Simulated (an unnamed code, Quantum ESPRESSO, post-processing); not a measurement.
# Li(100), 5 layers: capacitance across a vacuum gap, part 3 of 5

How does the Fermi level of Li(100), 5 layers move as charge is added against a counter-electrode?

Quantum ESPRESSO 7.5; plane-wave DFT, PBE, GBRV ultrasoft pseudopotentials; geometry by the unnamed code with PAW datasets.

So far. Step 3 (Self-consistent run: charge -0.0365 e): Gauss's law asks for a slope of 180.95 q/A = -0.542 eV/Å in the gap; the run gives -0.538. Step 4 (Ground state: charge -0.0183 e): The electrode's potential over the Fermi level goes from 0.916 to 1.862 eV, the far face's from 2.967 to 2.936 eV.

## Step 5: SCF with pw.x

q2.in

```
&control
  prefix = 'q2'
  outdir = './out'
  pseudo_dir = './pseudo'
  calculation = 'scf'
  tprnfor = .true.
/
&system
  ibrav = 0
  nat = 5
  ntyp = 1
  ecutwfc = 40
  ecutrho = 200
  occupations = 'smearing'
  smearing = 'mv'
  degauss = 0.02
  assume_isolated = 'esm'
  esm_bc = 'bc3'
  tot_charge = 0.0
/
&electrons
  conv_thr = 1e-08
  mixing_beta = 0.4
  electron_maxstep = 120
  mixing_mode = 'local-TF'
  startingpot = 'file'
/
ATOMIC_SPECIES
  Li  6.9400  li_pbe_v1.4.uspp.F.UPF
CELL_PARAMETERS angstrom
  3.49000000000000 0.00000000000000 0.00000000000000
  0.00000000000000 3.49000000000000 0.00000000000000
  0.00000000000000 0.00000000000000 21.98000000000000
ATOMIC_POSITIONS crystal
  Li  0.000000000000 0.000000000000 -0.089283799361
  Li  0.500000000000 0.500000000000 -0.009893444561
  Li  0.000000000000 0.000000000000 0.069496910339
  Li  0.500000000000 0.500000000000 0.145201401682
  Li  -0.000000000000 0.000000000000 0.225771515467
K_POINTS automatic
  8 8 1 0 0 0
```

The run is started by

```bash
cp -r out/q1.save out/q2.save
OMP_NUM_THREADS=1 mpirun -n 2 pw.x -nk 2 -in q2.in > q2.out
```

Output:

```text
[banner, memory and clock lines left out]
Program PWSCF v.7.5 starts
[...]
Message from routine setup:
[...]
number of electrons       =        15.00
     number of Kohn-Sham states=           12
     kinetic-energy cutoff     =      40.0000  Ry
     charge density cutoff     =     200.0000  Ry
[...]
number of k points=    15  Marzari-Vanderbilt smearing, width (Ry)=  0.0200
[...]
Dense  grid:    86155 G-vectors     FFT dimensions: (  30,  30, 192)
[...]
The initial density is read from file :
[...]
negative rho (up, down):  5.157E-06 0.000E+00
     Starting wfcs are   25 randomized atomic wfcs
[...]
negative rho (up, down):  1.399E-04 0.000E+00
[...]
estimated scf accuracy    <       0.28070893 Ry
[...]
negative rho (up, down):  2.801E-04 0.000E+00
[...]
estimated scf accuracy    <       0.07337485 Ry
[...]
estimated scf accuracy    <       0.00399661 Ry
[...]
estimated scf accuracy    <       0.00090091 Ry
[...]
estimated scf accuracy    <       0.00029717 Ry
[...]
estimated scf accuracy    <       0.00072629 Ry
[...]
estimated scf accuracy    <       0.00048889 Ry
[...]
estimated scf accuracy    <       0.00007930 Ry
[...]
estimated scf accuracy    <       0.00007303 Ry
[...]
negative rho (up, down):  1.014E-08 0.000E+00
[...]
estimated scf accuracy    <       0.00001867 Ry
[...]
estimated scf accuracy    <       0.00000349 Ry
[...]
negative rho (up, down):  4.933E-07 0.000E+00
[...]
estimated scf accuracy    <       0.00000127 Ry
[...]
negative rho (up, down):  9.063E-06 0.000E+00
[...]
estimated scf accuracy    <       0.00000038 Ry
[...]
negative rho (up, down):  4.454E-06 0.000E+00
[...]
estimated scf accuracy    <       0.00000023 Ry
[...]
negative rho (up, down):  6.894E-06 0.000E+00
[...]
estimated scf accuracy    <       0.00000002 Ry
[...]
negative rho (up, down):  7.255E-06 0.000E+00
[...]
the Fermi energy is    -2.9065 ev
!    total energy              =     -72.30847445 Ry
     estimated scf accuracy    <          3.8E-09 Ry
     smearing contrib. (-TS)   =      -0.00170537 Ry
     internal energy E=F+TS    =     -72.30676908 Ry
[...]
one-electron contribution =   -2030.49677291 Ry
     hartree contribution      =    1006.94893198 Ry
     xc contribution           =     -16.77448175 Ry
     ewald contribution        =     968.01555360 Ry
     convergence has been achieved in  16 iterations
[...]
Total force =     0.003289     Total SCF correction =     0.000078
[...]
```

This step gave:

```
Fermi energy                                                   : -2.906 eV
vacuum line at the lower end of the cell, over the Fermi level : 2.919 eV
slope of the potential above                                   : 5.78e-4 eV/Å
vacuum line at the upper end of the cell, over the Fermi level : 2.907 eV
```

The run needed 16 iterations to bring the estimated error under 1e-08 Ry.

The electrode's potential over the Fermi level goes from 1.862 to 2.907 eV, the far face's from 2.936 to 2.919 eV.

## Step 6: Self-consistent run: charge 0.0183 e

q3.in, as its differences from the input of step 5:

```diff
@@ -1,3 +1,3 @@
 &control
-  prefix = 'q2'
+  prefix = 'q3'
   outdir = './out'
@@ -18,3 +18,3 @@
   esm_bc = 'bc3'
-  tot_charge = 0.0
+  tot_charge = 0.0183
 /
```

The run is started by

```bash
cp -r out/q2.save out/q3.save
OMP_NUM_THREADS=1 mpirun -n 2 pw.x -nk 2 -in q3.in > q3.out
```

Output:

```text
[banner, memory and clock lines left out]
Program PWSCF v.7.5 starts
[...]
Message from routine setup:
[...]
number of electrons       =        14.98
     number of Kohn-Sham states=           11
     kinetic-energy cutoff     =      40.0000  Ry
     charge density cutoff     =     200.0000  Ry
[...]
number of k points=    15  Marzari-Vanderbilt smearing, width (Ry)=  0.0200
[...]
Dense  grid:    86155 G-vectors     FFT dimensions: (  30,  30, 192)
[...]
The initial density is read from file :
[...]
negative rho (up, down):  7.246E-06 0.000E+00
     Starting wfcs are   25 randomized atomic wfcs
[...]
negative rho (up, down):  1.082E-04 0.000E+00
[...]
estimated scf accuracy    <       0.26772488 Ry
[...]
negative rho (up, down):  2.461E-04 0.000E+00
[...]
estimated scf accuracy    <       0.07145674 Ry
[...]
estimated scf accuracy    <       0.00354268 Ry
[...]
estimated scf accuracy    <       0.00084975 Ry
[...]
estimated scf accuracy    <       0.00044909 Ry
[...]
estimated scf accuracy    <       0.00018277 Ry
[...]
estimated scf accuracy    <       0.00013551 Ry
[...]
estimated scf accuracy    <       0.00022555 Ry
[...]
estimated scf accuracy    <       0.00017718 Ry
[...]
estimated scf accuracy    <       0.00001207 Ry
[...]
estimated scf accuracy    <       0.00002776 Ry
[...]
negative rho (up, down):  5.453E-06 0.000E+00
[...]
estimated scf accuracy    <       0.00001849 Ry
[...]
negative rho (up, down):  9.395E-06 0.000E+00
[...]
estimated scf accuracy    <       0.00000077 Ry
[...]
negative rho (up, down):  8.259E-06 0.000E+00
[...]
estimated scf accuracy    <       0.00000043 Ry
[...]
negative rho (up, down):  6.851E-06 0.000E+00
[...]
estimated scf accuracy    <       0.00000030 Ry
[...]
negative rho (up, down):  8.398E-06 0.000E+00
[...]
estimated scf accuracy    <       0.00000002 Ry
[...]
negative rho (up, down):  8.757E-06 0.000E+00
[...]
estimated scf accuracy    <       0.00000001 Ry
[...]
negative rho (up, down):  9.318E-06 0.000E+00
[...]
the Fermi energy is    -4.0177 ev
!    total energy              =     -72.30376579 Ry
     estimated scf accuracy    <          9.3E-09 Ry
     smearing contrib. (-TS)   =      -0.00165391 Ry
     internal energy E=F+TS    =     -72.30211188 Ry
[...]
one-electron contribution =   -2029.26668909 Ry
     hartree contribution      =    1005.71921610 Ry
     xc contribution           =     -16.77019249 Ry
     ewald contribution        =     968.01555360 Ry
     convergence has been achieved in  18 iterations
[...]
Total force =     0.003229     Total SCF correction =     0.000130
[...]
```

Numbers from this step:

| Property | Result |
| --- | --- |
| Fermi energy | -4.018 eV |
| vacuum line at the lower end of the cell, over the Fermi level | 2.899 eV |
| slope of the potential above | 0.2718 eV/Å |
| vacuum line at the upper end of the cell, over the Fermi level | 4.017 eV |

The electrode's potential over the Fermi level goes from 2.907 to 4.017 eV, the far face's from 2.919 to 2.899 eV.

## Step 7: Ground state: charge 0.0365 e

q4.in, as its differences from the input of step 6:

```diff
@@ -1,3 +1,3 @@
 &control
-  prefix = 'q3'
+  prefix = 'q4'
   outdir = './out'
@@ -18,3 +18,3 @@
   esm_bc = 'bc3'
-  tot_charge = 0.0183
+  tot_charge = 0.0365
 /
```

The run is started by

```bash
cp -r out/q3.save out/q4.save
OMP_NUM_THREADS=1 mpirun -n 2 pw.x -nk 2 -in q4.in > q4.out
```

Output:

```text
[banner, memory and clock lines left out]
Program PWSCF v.7.5 starts
[...]
Message from routine setup:
[...]
number of electrons       =        14.96
     number of Kohn-Sham states=           11
     kinetic-energy cutoff     =      40.0000  Ry
     charge density cutoff     =     200.0000  Ry
[...]
number of k points=    15  Marzari-Vanderbilt smearing, width (Ry)=  0.0200
[...]
Dense  grid:    86155 G-vectors     FFT dimensions: (  30,  30, 192)
[...]
The initial density is read from file :
[...]
negative rho (up, down):  9.307E-06 0.000E+00
     Starting wfcs are   25 randomized atomic wfcs
[...]
negative rho (up, down):  1.518E-04 0.000E+00
[...]
estimated scf accuracy    <       0.25594718 Ry
[...]
negative rho (up, down):  3.473E-04 0.000E+00
[...]
estimated scf accuracy    <       0.06812048 Ry
[...]
negative rho (up, down):  7.658E-08 0.000E+00
[...]
estimated scf accuracy    <       0.00296215 Ry
[...]
estimated scf accuracy    <       0.00075217 Ry
[...]
estimated scf accuracy    <       0.00044243 Ry
[...]
estimated scf accuracy    <       0.00024730 Ry
[...]
estimated scf accuracy    <       0.00013128 Ry
[...]
estimated scf accuracy    <       0.00020966 Ry
[...]
estimated scf accuracy    <       0.00016831 Ry
[...]
estimated scf accuracy    <       0.00003300 Ry
[...]
negative rho (up, down):  5.300E-08 0.000E+00
[...]
estimated scf accuracy    <       0.00002327 Ry
[...]
negative rho (up, down):  4.152E-06 0.000E+00
[...]
estimated scf accuracy    <       0.00000800 Ry
[...]
negative rho (up, down):  6.786E-06 0.000E+00
[...]
estimated scf accuracy    <       0.00000056 Ry
[...]
negative rho (up, down):  8.587E-06 0.000E+00
[...]
estimated scf accuracy    <       0.00000033 Ry
[...]
negative rho (up, down):  9.604E-06 0.000E+00
[...]
estimated scf accuracy    <       0.00000048 Ry
[...]
negative rho (up, down):  1.028E-05 0.000E+00
[...]
estimated scf accuracy    <       0.00000002 Ry
[...]
negative rho (up, down):  1.148E-05 0.000E+00
[...]
the Fermi energy is    -5.1733 ev
!    total energy              =     -72.29760030 Ry
     estimated scf accuracy    <          9.8E-09 Ry
     smearing contrib. (-TS)   =      -0.00159598 Ry
     internal energy E=F+TS    =     -72.29600433 Ry
[...]
one-electron contribution =   -2027.98835848 Ry
     hartree contribution      =    1004.44241025 Ry
     xc contribution           =     -16.76560969 Ry
     ewald contribution        =     968.01555360 Ry
     convergence has been achieved in  17 iterations
[...]
Total force =     0.003174     Total SCF correction =     0.000113
[...]
```

Numbers from this step:

| Quantity | Value |
| --- | --- |
| Fermi energy | -5.173 eV |
| vacuum line at the lower end of the cell, over the Fermi level | 2.886 eV |
| slope of the potential above | 0.5417 eV/Å |
| vacuum line at the upper end of the cell, over the Fermi level | 5.173 eV |

The electrode's potential over the Fermi level goes from 4.017 to 5.173 eV, the far face's from 2.899 to 2.886 eV.

## Step 8: SCF with pw.x: charge 0.0731 e

q5.in, as its differences from the input of step 7:

```diff
@@ -1,3 +1,3 @@
 &control
-  prefix = 'q4'
+  prefix = 'q5'
   outdir = './out'
@@ -18,3 +18,3 @@
   esm_bc = 'bc3'
-  tot_charge = 0.0365
+  tot_charge = 0.0731
 /
```

The run is started by

```bash
cp -r out/q4.save out/q5.save
OMP_NUM_THREADS=1 mpirun -n 2 pw.x -nk 2 -in q5.in > q5.out
```

Output:

```text
[banner, memory and clock lines left out]
Program PWSCF v.7.5 starts
[...]
Message from routine setup:
[...]
number of electrons       =        14.93
     number of Kohn-Sham states=           11
     kinetic-energy cutoff     =      40.0000  Ry
     charge density cutoff     =     200.0000  Ry
[...]
number of k points=    15  Marzari-Vanderbilt smearing, width (Ry)=  0.0200
[...]
Dense  grid:    86155 G-vectors     FFT dimensions: (  30,  30, 192)
[...]
The initial density is read from file :
[...]
negative rho (up, down):  1.145E-05 0.000E+00
     Starting wfcs are   25 randomized atomic wfcs
[...]
negative rho (up, down):  1.002E-03 0.000E+00
[...]
estimated scf accuracy    <       0.90238746 Ry
[...]
negative rho (up, down):  1.989E-03 0.000E+00
[...]
estimated scf accuracy    <       0.24576745 Ry
[...]
negative rho (up, down):  4.328E-04 0.000E+00
[...]
estimated scf accuracy    <       0.01122620 Ry
[...]
estimated scf accuracy    <       0.00765452 Ry
[...]
estimated scf accuracy    <       0.00177318 Ry
[...]
estimated scf accuracy    <       0.00329000 Ry
[...]
estimated scf accuracy    <       0.00048599 Ry
[...]
estimated scf accuracy    <       0.00052259 Ry
[...]
negative rho (up, down):  2.914E-04 0.000E+00
[...]
estimated scf accuracy    <       0.00219480 Ry
[...]
negative rho (up, down):  1.921E-05 0.000E+00
[...]
estimated scf accuracy    <       0.00097651 Ry
[...]
estimated scf accuracy    <       0.00012625 Ry
[...]
estimated scf accuracy    <       0.00010955 Ry
[...]
estimated scf accuracy    <       0.00003565 Ry
[...]
negative rho (up, down):  9.479E-08 0.000E+00
[...]
estimated scf accuracy    <       0.00000242 Ry
[...]
negative rho (up, down):  3.417E-06 0.000E+00
[...]
estimated scf accuracy    <       0.00000222 Ry
[...]
negative rho (up, down):  6.258E-06 0.000E+00
[...]
estimated scf accuracy    <       0.00000037 Ry
[...]
negative rho (up, down):  6.732E-06 0.000E+00
[...]
estimated scf accuracy    <       0.00000004 Ry
[...]
negative rho (up, down):  1.364E-05 0.000E+00
[...]
estimated scf accuracy    <       0.00000002 Ry
[...]
negative rho (up, down):  1.531E-05 0.000E+00
[...]
estimated scf accuracy    <       0.00000002 Ry
[...]
negative rho (up, down):  1.496E-05 0.000E+00
[...]
the Fermi energy is    -7.6161 ev
!    total energy              =     -72.28041649 Ry
     estimated scf accuracy    <          1.6E-09 Ry
     smearing contrib. (-TS)   =      -0.00147813 Ry
     internal energy E=F+TS    =     -72.27893836 Ry
[...]
one-electron contribution =   -2025.29385374 Ry
     hartree contribution      =    1001.75496967 Ry
     xc contribution           =     -16.75560789 Ry
     ewald contribution        =     968.01555360 Ry
     convergence has been achieved in  20 iterations
[...]
Total force =     0.003674     Total SCF correction =     0.000057
[...]
```

Hardware: 2 MPI ranks.

This step gave:

| Quantity | Value |
| --- | --- |
| Fermi energy | -7.616 eV |
| vacuum line at the lower end of the cell, over the Fermi level | 2.877 eV |
| slope of the potential above | 1.085 eV/Å |
| vacuum line at the upper end of the cell, over the Fermi level | 7.615 eV |

The electrode's potential over the Fermi level goes from 5.173 to 7.615 eV, the far face's from 2.886 to 2.877 eV.

Gauss's law asks for a slope of 180.95 q/A = 1.086 eV/Å in the gap; the run gives 1.085.

Each curve counts from the Fermi level of its own run.

The potential energy (potential at -0.0365 e) oscillates, so the rows of the table below give means over windows of 1.71 Å about each position, cut where the curve ends. Its maxima inside the range that stand out by 2 % of the span (Å: eV): -1.0: 0.596, 0.7: 0.664, 2.4: 0.420, 4.0: 0.665, 7.2: 2.62. Its minima: -1.9: -1.22, -0.2: -0.876, 1.6: -0.896, 3.2: -0.894, 4.9: -1.20.

The runs together. Table of potential energy by z; means over each step:

```tsv
z (Å)	potential at -0.0365 e (eV)	potential at -0.0183 e (eV)	potential at 0 e (eV)	potential at 0.0183 e (eV)	potential at 0.0365 e (eV)	potential at 0.0731 e (eV)
-10.13	2.97	2.94	2.92	2.90	2.89	2.88
-8.43	2.96	2.94	2.92	2.90	2.89	2.88
-6.72	2.96	2.93	2.92	2.90	2.88	2.88
-5.01	2.90	2.88	2.87	2.85	2.84	2.83
-3.30	1.85	1.84	1.83	1.82	1.81	1.81
-1.59	-0.368	-0.371	-0.369	-0.370	-0.371	-0.366
0.12	-0.167	-0.173	-0.173	-0.175	-0.176	-0.170
1.83	-0.287	-0.291	-0.293	-0.296	-0.300	-0.302
3.54	-0.184	-0.183	-0.180	-0.177	-0.174	-0.165
5.25	-0.114	-0.135	-0.161	-0.187	-0.213	-0.260
6.96	2.47	2.49	2.55	2.64	2.77	3.10
8.67	2.12	2.47	2.89	3.38	3.91	5.10
10.38	1.34	2.07	2.91	3.80	4.75	6.76
```

## Step 9: Potential against charge, and the capacitance

This step gave:

```
mean capacitance (straight-line fit) : 2.141 μF/cm²
effective gap ε₀/C                   : 4.136 Å
```

Table of electrode's potential less the Fermi level by charge of the slab:

```tsv
charge of the slab (1e13 e/cm²)	electrode's potential less the Fermi level (eV)
-3.00	0.916
-1.50	1.86
0.00	2.91
1.50	4.02
3.00	5.17
6.00	7.61
```

Table of differential capacitance by charge of the slab:

```tsv
charge of the slab (1e13 e/cm²)	differential capacitance (μF/cm²)
-2.25	2.53
-0.75	2.30
0.75	2.17
2.25	2.07
4.50	1.97
```

(Continued in part 4 of 5.)

[Logs are printed without paths, hosts, clocks, repeated set-up lines and the standing remarks that a program may print on its own settings, such as how far it seeks lower states.]

[Hosts, paths, dates, database ids (printed as entryN), source tags and the programs' standing remarks are cut or masked in the printed files.]

[Maps of the electrostatic potential energy from the unnamed code leave out the sawtooth potential of an applied field or a dipole correction, so their vacuum need not be flat; planar profiles and work functions include it.]
